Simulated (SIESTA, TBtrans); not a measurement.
**bicyclooctanedithiolate between adatoms on two Pt(111) faces, 3 x 3 cell: electron transport**

Aim: how much does the transmission of bicyclooctanedithiolate between adatoms on two Pt(111) faces, 3 x 3 cell hang on the level of theory, and what does each level cost? The current runs along the third cell vector; the first and last atoms are layers of the leads.

Program: SIESTA 5.4.2 and TBtrans 5.4.2. Level of theory: PBE, numerical atomic orbitals (DZP), PseudoDojo norm-conserving files converted to PSML; other levels are named step by step, in the first sound run; inputs show where later runs differ. Results are calculated unless marked as measured.

### Step 1. Set-up

The cell holds 96 atoms: 74 Pt, 2 S, 12 H and 8 C. Cell: a = 8.422 Å, b = 8.422 Å, c = 29.890 Å, α = 90.0°, β = 90.0°, γ = 60.0°. Regions: left electrode layer, 27 atoms (27 Pt); scattering region, 42 atoms (20 Pt, 2 S, 12 H and 8 C); right electrode layer, 27 atoms (27 Pt). The structure's axis is c.

### Step 2. One principal layer of the lead

The half-infinite leads enter through self-energies, which come from the Hamiltonian of one bulk principal layer. This run also gives the lead's Fermi level, to which the junction is matched.

Input file ELEC.fdf:

```
SystemLabel ELEC
NumberOfAtoms 27
NumberOfSpecies 4
%block ChemicalSpeciesLabel
  1 78 Pt
  2 16 S
  3 1 H
  4 6 C
%endblock ChemicalSpeciesLabel
LatticeConstant 1.0 Ang
%block LatticeVectors
  8.421642 0.000000 0.000000
  4.210821 7.293356 0.000000
  0.000000 0.000000 6.876242
%endblock LatticeVectors
AtomicCoordinatesFormat Ang
%block AtomicCoordinatesAndAtomicSpecies
  0.000000 0.000000 1.146040 1
  1.403607 2.431119 1.146040 1
  2.807214 4.862237 1.146040 1
  2.807214 0.000000 1.146040 1
  4.210821 2.431119 1.146040 1
  5.614428 4.862237 1.146040 1
  5.614428 0.000000 1.146040 1
  7.018035 2.431119 1.146040 1
  8.421642 4.862237 1.146040 1
  1.403607 0.810373 3.438121 1
  2.807214 3.241491 3.438121 1
  4.210821 5.672610 3.438121 1
  4.210821 0.810373 3.438121 1
  5.614428 3.241491 3.438121 1
  7.018035 5.672610 3.438121 1
  7.018035 0.810373 3.438121 1
  8.421642 3.241491 3.438121 1
  9.825249 5.672610 3.438121 1
  2.807214 1.620746 5.730201 1
  4.210821 4.051864 5.730201 1
  5.614428 6.482983 5.730201 1
  5.614428 1.620746 5.730201 1
  7.018035 4.051864 5.730201 1
  8.421642 6.482983 5.730201 1
  8.421642 1.620746 5.730201 1
  9.825249 4.051864 5.730201 1
  11.228856 6.482983 5.730201 1
%endblock AtomicCoordinatesAndAtomicSpecies
XC.Functional GGA
XC.Authors PBE
PAO.BasisSize DZP
PAO.EnergyShift 0.01 Ry
PAO.SplitNorm 0.15
Mesh.Cutoff 300 Ry
ElectronicTemperature 300 K
Spin non-polarized
MaxSCFIterations 200
SCF.MustConverge true
SCF.DM.Tolerance 0.0001
SCF.H.Tolerance 0.001 eV
SCF.Mixer.Method Pulay
SCF.Mixer.Weight 0.05
SCF.Mixer.History 10
WriteMullikenPop 1
%block kgrid.MonkhorstPack
  4 0 0 0.0
  0 4 0 0.0
  0 0 14 0.0
%endblock kgrid.MonkhorstPack
Diag.ParallelOverK true
TS.HS.Save true
TS.DE.Save true
```

On the command line:

```console
$ OMP_NUM_THREADS=1 mpirun -n 4 siesta ELEC.fdf > dzp.lead.out
```

What it wrote:

```text
[set-up: chosen lines alone; mixer, timer, moment and ruler lines and repeats of a warning are left out throughout]
                           *  WELCOME TO SIESTA  *
reinit: Reading from file ELEC.fdf
reinit: System Label: ELEC
Semicore shell(s) with  8 electrons included in the valence for Pt
%block PAO.Basis                 # Define Basis set
# WARNING: This information might be incomplete!
Pt                    5                    # Species label, number of l-shells
 n=5   0   1                         # n, l, Nzeta
   2.496
   1.000
 n=6   0   2                         # n, l, Nzeta
   6.393      4.658
   1.000      1.000
 n=5   1   1                         # n, l, Nzeta
   2.949
   1.000
 n=6   1   1                         # n, l, Nzeta
   6.393
   1.000
 n=5   2   2                         # n, l, Nzeta
   4.859      3.270
   1.000      1.000
S                     2                    # Species label, number of l-shells
 n=3   0   2                         # n, l, Nzeta
   4.449      3.085
   1.000      1.000
 n=3   1   2 P   1                   # n, l, Nzeta, Polarization, NzetaPol
   5.501      3.851
   1.000      1.000
H                     1                    # Species label, number of l-shells
 n=1   0   2 P   1                   # n, l, Nzeta, Polarization, NzetaPol
   5.233      3.529
   1.000      1.000
C                     2                    # Species label, number of l-shells
 n=2   0   2                         # n, l, Nzeta
   4.484      3.048
   1.000      1.000
 n=2   1   2 P   1                   # n, l, Nzeta, Polarization, NzetaPol
   5.436      3.692
   1.000      1.000
%endblock PAO.Basis
siesta: System type = bulk
initatomlists: Number of atoms, orbitals, and projectors:     27   513   864
redata: Spin configuration                          = none
redata: Mesh Cutoff                                 =   300.0000 Ry
redata: Max. number of SCF Iter                     =      200
Total number of electrons:   486.000000
siesta: k-grid: Number of k-points = 124
Attempting to read DM from file... Failed...
InitMesh: MESH = 80 x 80 x 72 = 460800
InitMesh: Mesh cutoff (required, used) =   300.000   303.015 Ry
[...]
iscf     Eharris(eV)        E_KS(eV)     FreeEng(eV)     dDmax    Ef(eV) dHmax(eV)
   scf:    1   -95753.290365   -95857.351664   -95857.455652  1.026063  0.475483  9.476806
   scf:    2   -95880.637842   -95869.166057   -95869.271531  0.077716  0.221653  8.496617
   scf:    3   -95938.703572   -95917.124753   -95917.252574  0.588331 -2.032562  0.092251
   scf:    4   -95917.148634   -95917.146666   -95917.274550  0.012702 -1.979829  0.131733
   scf:    5   -95917.154271   -95917.150790   -95917.279601  0.008617 -2.036327  0.030680
   scf:    6   -95917.150903   -95917.150858   -95917.279783  0.001347 -2.045029  0.013413
   scf:    7   -95917.150854   -95917.150856   -95917.279800  0.000235 -2.046617  0.009054
   scf:    8   -95917.150862   -95917.150859   -95917.279804  0.000056 -2.046877  0.008787
   scf:    9   -95917.150798   -95917.150832   -95917.279823  0.000596 -2.051331  0.001324
   scf:   10   -95917.150828   -95917.150830   -95917.279822  0.000062 -2.051872  0.000628
SCF Convergence by DM+H criterion
max |DM_out - DM_in|         :     0.0000622910
max |H_out - H_in|      (eV) :     0.0006283839
SCF cycle converged after 10 iterations
[...]
siesta: E_KS(eV) =           -95917.1508
[...]
Max    0.012779    constrained
[...]
siesta: Final energy (eV):
siesta:  Band Struct. =  -15766.396067
siesta:       Kinetic =   27343.447170
siesta:       Hartree =   14362.940932
siesta:         Edftu =       0.000000
siesta:       Eso     =       0.000000
siesta:    Ext. field =       0.000000
siesta:         Exch. =  -16389.213522
siesta:         Corr. =   -1059.550939
siesta:     Bulk bias =       0.000000
siesta:   Exch.-corr. =  -17448.764461
siesta:  Ion-electron =  -59327.868801
siesta:       Ion-ion =  -60846.905670
siesta:       Ekinion =       0.000000
siesta: D3 dispersion =       0.000000
siesta:         Total =  -95917.150830
siesta:         Fermi =      -2.051872
[...]
WARNING: BASIS_ENTHALPY and BASIS_HARRIS_ENTHALPY files are deprecated. They will be removed in future releases.
[...]
Mulliken Atomic Populations:
Atom #   charge [q] valence [e]  Species
     1     0.000399   17.999601  Pt
     2    -0.000137   18.000137  Pt
     3    -0.000137   18.000137  Pt
     4    -0.000137   18.000137  Pt
     5     0.000231   17.999769  Pt
     6    -0.000137   18.000137  Pt
     7    -0.000137   18.000137  Pt
     8    -0.000137   18.000137  Pt
     9     0.000232   17.999768  Pt
    10     0.000032   17.999968  Pt
    11    -0.000040   18.000040  Pt
    12     0.000033   17.999967  Pt
    13    -0.000039   18.000039  Pt
    14    -0.000040   18.000040  Pt
    15     0.000000   18.000000  Pt
    16     0.000032   17.999968  Pt
    17     0.000000   18.000000  Pt
    18     0.000000   18.000000  Pt
    19     0.000000   18.000000  Pt
    20     0.000000   18.000000  Pt
    21     0.000032   17.999968  Pt
    22     0.000000   18.000000  Pt
    23    -0.000040   18.000040  Pt
    24    -0.000040   18.000040  Pt
    25     0.000032   17.999968  Pt
    26    -0.000040   18.000040  Pt
    27     0.000032   17.999968  Pt
--------------------
 Total    -0.000000
[...]
Job completed
Job completed
```

Wall time 3 min (4 MPI ranks of Arm Neoverse V1, shared host); peak memory 1.1 GiB.

This step gave:

```
free energy                                    : -95917.2798 eV
Fermi energy                                   : -2.052 eV
orbitals                                       : 513
largest coupling past the next principal layer : 0 eV
```

SIESTA lists orbital radii in bohr. The longest on the lead's atoms, 6.39 bohr, is 3.38 Å, so two such orbitals overlap up to 6.77 Å; the nearest atoms of layers two apart are 9.31 Å apart. The projectors of the pseudopotentials let the Hamiltonian reach a little farther than the overlap.

The open system couples each principal layer to its neighbours alone. The stored Hamiltonian has no element past the next layer.

### Step 3. Self-consistent junction, 0 V, case PBE, DZP

This step: PBE, numerical atomic orbitals (DZP), PseudoDojo norm-conserving files converted to PSML; periodic run of the junction (SIESTA 5.4.2).

The junction runs as a periodic cell, and its Hamiltonian is saved for the transmission.

Input file DEV.fdf:

```
SystemLabel DEV
NumberOfAtoms 96
NumberOfSpecies 4
%block ChemicalSpeciesLabel
  1 78 Pt
  2 16 S
  3 1 H
  4 6 C
%endblock ChemicalSpeciesLabel
LatticeConstant 1.0 Ang
%block LatticeVectors
  8.421642 0.000000 0.000000
  4.210821 7.293356 0.000000
  0.000000 0.000000 29.889601
%endblock LatticeVectors
AtomicCoordinatesFormat Ang
%block AtomicCoordinatesAndAtomicSpecies
  0.000000 0.000000 1.146040 1
  1.403607 2.431119 1.146040 1
  2.807214 4.862237 1.146040 1
  2.807214 0.000000 1.146040 1
  4.210821 2.431119 1.146040 1
  5.614428 4.862237 1.146040 1
  5.614428 0.000000 1.146040 1
  7.018035 2.431119 1.146040 1
  8.421642 4.862237 1.146040 1
  1.403607 0.810373 3.438121 1
  2.807214 3.241491 3.438121 1
  4.210821 5.672610 3.438121 1
  4.210821 0.810373 3.438121 1
  5.614428 3.241491 3.438121 1
  7.018035 5.672610 3.438121 1
  7.018035 0.810373 3.438121 1
  8.421642 3.241491 3.438121 1
  9.825249 5.672610 3.438121 1
  2.807214 1.620746 5.730201 1
  4.210821 4.051864 5.730201 1
  5.614428 6.482983 5.730201 1
  5.614428 1.620746 5.730201 1
  7.018035 4.051864 5.730201 1
  8.421642 6.482983 5.730201 1
  8.421642 1.620746 5.730201 1
  9.825249 4.051864 5.730201 1
  11.228856 6.482983 5.730201 1
  4.210821 2.431119 7.793074 1
  5.555277 2.162189 9.701615 2
  3.325127 0.602811 10.877360 3
[... 60 atom lines left out ...]
  5.614428 1.620746 28.743561 1
  7.018035 4.051864 28.743561 1
  8.421642 6.482983 28.743561 1
  8.421642 1.620746 28.743561 1
  9.825249 4.051864 28.743561 1
  11.228856 6.482983 28.743561 1
%endblock AtomicCoordinatesAndAtomicSpecies
XC.Functional GGA
XC.Authors PBE
PAO.BasisSize DZP
PAO.EnergyShift 0.01 Ry
PAO.SplitNorm 0.15
Mesh.Cutoff 300 Ry
ElectronicTemperature 300 K
Spin non-polarized
MaxSCFIterations 200
SCF.MustConverge true
SCF.DM.Tolerance 0.0001
SCF.H.Tolerance 0.001 eV
SCF.Mixer.Method Pulay
SCF.Mixer.Weight 0.05
SCF.Mixer.History 10
WriteMullikenPop 1
%block kgrid.MonkhorstPack
  4 0 0 0.0
  0 4 0 0.0
  0 0 2 0.0
%endblock kgrid.MonkhorstPack
%block TS.Elecs
  Left
  Right
%endblock TS.Elecs
%block TS.Elec.Left
  HS ELEC.TSHS
  chemical-potential Left
  semi-inf-direction -A3
  electrode-position 1
  bulk false
  Eta 0.0001 eV
  Out-of-core true
  tbt.Out-of-core false
%endblock TS.Elec.Left
%block TS.Elec.Right
  HS ELEC.TSHS
  chemical-potential Right
  semi-inf-direction +A3
  electrode-position end -1
  bulk false
  Eta 0.0001 eV
  Out-of-core true
  tbt.Out-of-core false
%endblock TS.Elec.Right
%block TS.ChemPots
  Left
  Right
%endblock TS.ChemPots
%block TS.ChemPot.Left
  mu V/2
  contour.eq
    begin
      C-Left
      T-Left
    end
%endblock TS.ChemPot.Left
%block TS.Contour.C-Left
  part circle
  from -120.0 eV + V/2 to -10 kT + V/2
  points 40
  method g-legendre
%endblock TS.Contour.C-Left
%block TS.Contour.T-Left
  part tail
  from prev to inf
  points 10
  method g-fermi
%endblock TS.Contour.T-Left
%block TS.ChemPot.Right
  mu -V/2
  contour.eq
    begin
      C-Right
      T-Right
    end
%endblock TS.ChemPot.Right
%block TS.Contour.C-Right
  part circle
  from -120.0 eV - V/2 to -10 kT - V/2
  points 40
  method g-legendre
%endblock TS.Contour.C-Right
%block TS.Contour.T-Right
  part tail
  from prev to inf
  points 10
  method g-fermi
%endblock TS.Contour.T-Right
TS.Elecs.Neglect.Principal true
TS.Contours.Eq.Pole 2.5 eV
%block TS.Contours.nEq
  neq
%endblock TS.Contours.nEq
%block TS.Contour.nEq.neq
  part line
  from -|V|/2 - 5 kT to |V|/2 + 5 kT
  delta 0.02 eV
  method mid-rule
%endblock TS.Contour.nEq.neq
SaveElectrostaticPotential true
DM.UseSaveDM true
SolutionMethod diagon
TS.HS.Save true
```

On the command line:

```console
$ OMP_NUM_THREADS=1 mpirun -n 4 siesta DEV.fdf > dzp.scf0.out
```

What it wrote:

```text
[set-up: chosen lines alone; mixer, timer, moment and ruler lines and repeats of a warning are left out throughout]
                           *  WELCOME TO SIESTA  *
reinit: Reading from file DEV.fdf
reinit: System Label: DEV
Semicore shell(s) with  8 electrons included in the valence for Pt
# WARNING: This information might be incomplete!
siesta: System type = bulk
initatomlists: Number of atoms, orbitals, and projectors:     96  1596  2528
redata: Spin configuration                          = none
redata: Mesh Cutoff                                 =   300.0000 Ry
redata: Max. number of SCF Iter                     =      200
Total number of electrons:  1388.000000
siesta: k-grid: Number of k-points = 23
Attempting to read DM from file... Failed...
InitMesh: MESH = 80 x 80 x 320 = 2048000
InitMesh: Mesh cutoff (required, used) =   300.000   316.783 Ry
[...]
iscf     Eharris(eV)        E_KS(eV)     FreeEng(eV)     dDmax    Ef(eV) dHmax(eV)
   scf:    1  -260800.468134  -263566.652166  -263566.956101  1.820589  0.274678109.899539
   scf:    2  -219676.063745  -251961.083046  -251961.187211  2.100981 -1.159218330.844859
   scf:    3  -257707.443258  -264202.797244  -264203.092438  1.904177 -0.869900 90.151286
   scf:    4  -263936.236484  -264690.924690  -264691.165394  0.287185 -1.413108 28.677691
   scf:    5  -264934.843667  -264880.659668  -264880.967074  0.180379 -1.791670 10.742141
   scf:    6  -264571.529142  -264803.169127  -264803.471712  0.530330 -2.423362 33.367267
   scf:    7  -264697.018528  -264823.720182  -264824.036145  0.692561 -2.999900 22.869502
   scf:    8  -264956.758463  -264898.375925  -264898.699323  0.328690 -2.916363 17.540519
   scf:    9  -264906.182171  -264912.521230  -264912.870925  0.242275 -3.321243 20.830461
   scf:   10  -264960.153021  -264965.943109  -264966.286189  0.962216 -3.229940  4.615365
   scf:   11  -264966.815703  -264966.519325  -264966.861527  0.023865 -3.225789  3.521388
   scf:   12  -264955.086911  -264964.011708  -264964.351660  0.254186 -3.273644  3.307810
   scf:   13  -264966.812867  -264967.770594  -264968.109778  0.177809 -3.260996  1.610089
   scf:   14  -264967.907117  -264968.087852  -264968.428371  0.012420 -3.238975  0.624615
   scf:   15  -264968.268633  -264968.250506  -264968.592453  0.029560 -3.229471  0.544456
   scf:   16  -264968.290996  -264968.279633  -264968.622421  0.007222 -3.222891  0.474162
   scf:   17  -264968.313793  -264968.308522  -264968.651543  0.018108 -3.224589  0.135684
   scf:   18  -264968.304072  -264968.308236  -264968.651291  0.002811 -3.223453  0.186568
   scf:   19  -264968.313493  -264968.312208  -264968.655632  0.003650 -3.220256  0.076928
   scf:   20  -264968.314970  -264968.313672  -264968.657327  0.001296 -3.218690  0.050084
   scf:   21  -264968.317338  -264968.315764  -264968.660290  0.004170 -3.213639  0.044813
   scf:   22  -264968.316156  -264968.316019  -264968.660827  0.001071 -3.212483  0.021877
   scf:   23  -264968.316027  -264968.316038  -264968.660935  0.000333 -3.212192  0.013525
   scf:   24  -264968.316016  -264968.316033  -264968.661005  0.000239 -3.212089  0.007959
   scf:   25  -264968.316034  -264968.316038  -264968.661096  0.000294 -3.212102  0.007248
   scf:   26  -264968.315999  -264968.316020  -264968.661133  0.000174 -3.212230  0.006270
   scf:   27  -264968.315974  -264968.315998  -264968.661154  0.000146 -3.212401  0.003339
   scf:   28  -264968.315969  -264968.315984  -264968.661165  0.000085 -3.212490  0.002298
   scf:   29  -264968.315967  -264968.315976  -264968.661169  0.000047 -3.212538  0.002565
   scf:   30  -264968.315963  -264968.315970  -264968.661171  0.000030 -3.212561  0.002274
   scf:   31  -264968.315965  -264968.315967  -264968.661173  0.000023 -3.212561  0.001393
   scf:   32  -264968.315938  -264968.315953  -264968.661176  0.000064 -3.212595  0.001220
   scf:   33  -264968.315935  -264968.315944  -264968.661176  0.000035 -3.212605  0.000593
SCF Convergence by DM+H criterion
max |DM_out - DM_in|         :     0.0000353983
max |H_out - H_in|      (eV) :     0.0005925910
SCF cycle converged after 33 iterations
[...]
siesta: E_KS(eV) =          -264968.3159
[...]
Max    1.678913    constrained
[...]
[... cut ...]
[...]
siesta: Final energy (eV):
siesta:  Band Struct. =  -45142.158208
siesta:       Kinetic =   76230.043999
siesta:       Hartree =  777721.953946
siesta:         Edftu =       0.000000
siesta:       Eso     =       0.000000
siesta:    Ext. field =       0.000000
siesta:         Exch. =  -45599.446542
siesta:         Corr. =   -2958.771645
siesta:     Bulk bias =       0.000000
siesta:   Exch.-corr. =  -48558.218187
siesta:  Ion-electron =-1641738.267388
siesta:       Ion-ion =  571376.171687
siesta:       Ekinion =       0.000000
siesta: D3 dispersion =       0.000000
siesta:         Total = -264968.315944
siesta:         Fermi =      -3.212605
[...]
WARNING: BASIS_ENTHALPY and BASIS_HARRIS_ENTHALPY files are deprecated. They will be removed in future releases.
[...]
dhscf: Vacuum level (max, mean) =    1.948503    1.675069 eV
[...]
Job completed
Job completed
```

The job ended after 59 min (4 MPI ranks; peak memory 1.9 GiB).

This step gave:

| Item | Value |
| --- | --- |
| free energy | -264968.6612 eV |
| Fermi energy | -3.213 eV |
| orbitals | 1596 |

This run is periodic; the leads' self-energies come in only at the next step. The largest force on an atom between the electrode layers is 1.7 eV/Å, so this geometry lies well off its minimum at this level.

(Part 1 of 2 ends here.)

[Logs are printed without paths, hosts, clocks, repeated set-up lines and the standing remarks that a program may print on its own settings, such as how far it seeks lower states.]

[Hosts, paths, dates, database ids (printed as entryN), source tags and the programs' standing remarks are cut or masked in the printed files.]

[The hand estimate by Mott's formula is printed only where it lies within 25 % of the full integral.]
